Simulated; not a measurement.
# The honeycomb AlN bilayer (AB) under a gate, part 4 of 4

How does the honeycomb AlN bilayer (AB) take up charge from its gate?

Plane-wave DFT, PBE-D3(BJ), built-in PAW.

So far. Step 11 (Gated layer, added electrons -10×10¹³ per cm²): Against the uncharged case this takes -8.29 V. Step 13 (The same run with other settings): Of the bands kept, 1 crosses the Fermi level on this path.

## (14) The same run with other settings: kpoints.mp_grid.shift = [0.5, 0.5, 0.0]

Another changed input: it repeats the earlier run at 1 × 10¹³ added electrons per cm² with kpoints.mp_grid.shift to [0.5, 0.5, 0.0].

File input.yaml:

```yaml
crystal:
  lattice:
    - [3.1339907617, 0.0, 0.0]
    - [-1.5669953808, 2.7141156149, 0.0]
    - [0.0, 0.0, 35.9339117793]
  atoms:
    - { symbol: "N", position: [0.6666666667, 0.3333333333, 0.4619591683] }
    - { symbol: Al, position: [0.3333333333, 0.6666666667, 0.462949008] }
    - { symbol: "N", position: [0.0, 0.0, 0.5380408317] }
    - { symbol: Al, position: [0.6666666667, 0.3333333333, 0.535832041] }
  periodic: [true, true, false]
  symmetry: { detect: true }
total_charge: -0.008506
kpoints:
  mp_grid: { grid: [54, 54, 1], shift: [0.5, 0.5, 0.0] }
  band_path:
    path: [[0, 0, 0], [0.5, 0, 0], [0.33333333, 0.33333333, 0], [0, 0, 0]]
    npoints: 16
hamiltonian:
  xc: pbe
  dispersion: d3bj
scf:
  occupations: { method: fermi_dirac, width: 0.02585 }
  convergence: { dr2_threshold: 1.0e-10 }
output:
  forces: true
  eigenvalues: true
  write_potential: true
  write_density: true
  volumetric_format: npy
external_charges:
  - { charge: 0, barrier: 10, axis: 3, height: 22.834, sigma: 0.25 }
  - { charge: 0.008506, axis: 3, height: 24.334, sigma: 0.5 }
```

Launch:

```sh
$ dft run input.yaml --threads 4 --pin off --max-ram 8192MiB --backend cpu --events-out ev --progress --plain --runs-dir out
```

Numbers of over 12 decimals in the logs are rounded to 6 here.

The program printed:

```text
Warning: crystal.symmetry: narrowed to the stabiliser of the k-point mesh — unitary ops 6 → 2; excluded 4 operations that carry a point of the 54×54×1 mesh (shift [0.5, 0.5, 0]) off the mesh (the run samples exactly the mesh kpoints.mp_grid names, as under crystal.symmetry.detect: false, and its converged state has the mesh's symmetry, not the crystal's; ε∞, the Born charges and the force constants of a linear response (`dielectric:` by the response, `phonons.method: dfpt`) are averaged over those of the crystal's operations that the state keeps within a tolerance, where `mesh_tensors`, `unaveraged_element` or `gamma_mean_max_change_ev_ang2` stands beside them; [rest of the remark cut]
[...]
Crystal: 4 atoms, lattice volume = 305.654 Å³
Basis set: ecut = 420 eV, 5917 PW (Γ), exchange–correlation on 48×48×486 points (8 copies of the dense FFT grid, shifted against one another)
Bands: 13, of which v1, the nominal top of the filled ones, is band 8 counted from 1 (7 counted from 0)
Symmetry: 2 space group operations
k-points: 756 of 2916 (time reversal used)
[...]
SCF iter   1: F=—  HF=-1853.740105 eV  |F-HF|=—  |Δ(HF+E_count)|=         —  Δρ=7.33e-2  dr2=2.18e1  ethr=3.10e-3  ⟨swp⟩=15.2  Hψ=124594  notcnv=0
[...]
SCF iter  14: F=-1847.226663 eV  HF=-1847.226663 eV  |F-HF|=2.59e-11  |Δ(HF+E_count)|=  7.96e-11  Δρ=3.74e-8  dr2=5.97e-12  ethr=1.00e-12  ⟨swp⟩=8.8  Hψ=70123  notcnv=0
SCF 1 converged in 14 iterations: F = -1847.226663 eV  dr2 = 5.97e-12
[...]
SCF converged after 14 iterations
[...]
Free energy (F): -1847.226663 eV
[...]
Internal energy: -1847.226370 eV  (E = F + TS)
E sigma→0 (E₀):  -1847.226517 eV
Entropy (-TS):   -0.000292 eV (-0.073 meV/atom)
Fermi energy:    -2.305974 eV
[...]
--- Forces (eV/Å), atoms and charges each counted from 1 ---
  atom   1  N     -0.00001970     0.00001137     0.03658434
  atom   2  Al     0.00001936    -0.00001118    -0.03931890
  atom   3  N     -0.00001755     0.00001013     0.06122625
  atom   4  Al     0.00001789    -0.00001033    -0.06571882
  external charge   1     0.00000000     0.00000000     0.00799868
  external charge   2     0.00000000     0.00000000    -0.00076897
  max |Σ_I F_I| component, the external charges' with the atoms': 2.58e-6 eV/Å
--- Band table (eV; the first three rows and the last of 756) ---
  k-point 0: bands = [... 4 lower, -6.4154, -6.1535, -5.7132, -5.7018, -2.3453, -0.5774, 0.0815, 0.5445, ... 1 higher]
  k-point 1: bands = [... 4 lower, -6.4232, -6.1283, -5.7560, -5.7084, -2.3047, -0.5589, 0.0998, 0.5650, ... 1 higher]
  k-point 2: bands = [... 4 lower, -6.4371, -6.1057, -5.8234, -5.7203, -2.2349, -0.5259, 0.1321, 0.6012, ... 1 higher]
  k-point 755: bands = [... 4 lower, -7.2038, -6.4164, -6.3948, -5.2173, -0.9805, 0.3816, 1.7412, 1.9980, ... 1 higher]
```

Elapsed: 2.9 min, on 4 threads of Arm Neoverse V1, shared host; peak memory 3 GiB.

This step gave:

| Quantity | Value |
| --- | --- |
| energy at zero smearing | -1847.2265 eV |
| potential beyond the upper barrier and gate, less the barrier, from the Fermi level | 2.378 eV |

Deep bands are left out, so band numbers here count from the lowest band kept and differ from the log's. The electronic bands at the labelled points (eV, zero at the Fermi level; # counts the bands kept):

```csv
point,#3,#4,#5,#6,#7,#8,#9,#10
Γ,-4.11,-3.86,-3.39,-3.39,-0.05,1.72,2.38,2.84
halfway,-5.23,-4.53,-3.76,-3.16,1.58,2.55,3.43,3.72
M,-4.90,-4.11,-4.09,-2.91,1.32,2.69,4.05,4.30
halfway,-5.82,-5.05,-3.87,-2.82,1.76,3.35,4.59,4.89
K,-6.67,-6.20,-3.63,-2.75,1.99,4.04,4.44,5.43
halfway,-5.22,-4.86,-4.21,-3.01,2.01,2.83,3.53,3.98
Γ,-4.11,-3.86,-3.39,-3.39,-0.05,1.72,2.38,2.84
```

Force by atom:

```csv
atom,x (eV/Å),y (eV/Å),z (eV/Å),size
N1,0.0000,0.0000,0.0366,0.0366
Al2,0.0000,0.0000,-0.0393,0.0393
N3,0.0000,0.0000,0.0612,0.0612
Al4,0.0000,0.0000,-0.0657,0.0657
```

```csv
quantity,this run,earlier run,difference
"potential beyond the upper barrier and gate, less the barrier, from the Fermi level (eV)",2.378,2.379,-4.6e-5
```

Nothing in the table moves by 0.01 in its unit. The run took 14 SCF cycles against 13.

Of the bands kept, 1 crosses the Fermi level on this path.

## (15) What came out

```json
{
 "gap with uncharged gates": "2.66 eV",
 "gate voltage at 10×10¹³ holes per cm²": "-8.29 V",
 "gate voltage at 10×10¹³ electrons per cm²": "+7.90 V",
 "total capacitance near 8×10¹³ holes per cm²": "2.27 µF/cm²"
}
```

Putting 10×10¹³ holes per cm² on the layer takes -8.29 V on the gate; how far the Fermi level moves against the bands is taken for single layers without spin and with an even electron count alone. Between the first holes and the first electrons the voltage runs over 3.99 V: the drop across the plates for that charge, plus the way of the Fermi level through the region of the 2.66 eV gap. The zero of the voltage lies where the smearing puts the uncharged Fermi level. Plates 5 Å apart would give 1.77 µF/cm² in vacuum; the computed total runs from 0.80 to 2.66 µF/cm². A value over that of the plates means that the screening charge has its centre outside the outer atoms; a low density of states works the other way. Few carriers sample few k-points, so the slopes at the lowest densities depend on the mesh and on the temperature. The gates are charged sheets behind model barriers, not atoms.

[Logs are printed without paths, hosts, clocks, repeated set-up lines and the standing remarks that a program may print on its own settings, such as how far it seeks lower states.]

[Hosts, paths, dates, database ids (printed as entryN), source tags and the programs' standing remarks are cut or masked in the printed files.]

[Maps of the electrostatic potential energy from the program leave out the sawtooth potential of an applied field or a dipole correction, so their vacuum need not be flat; planar profiles and work functions include it.]
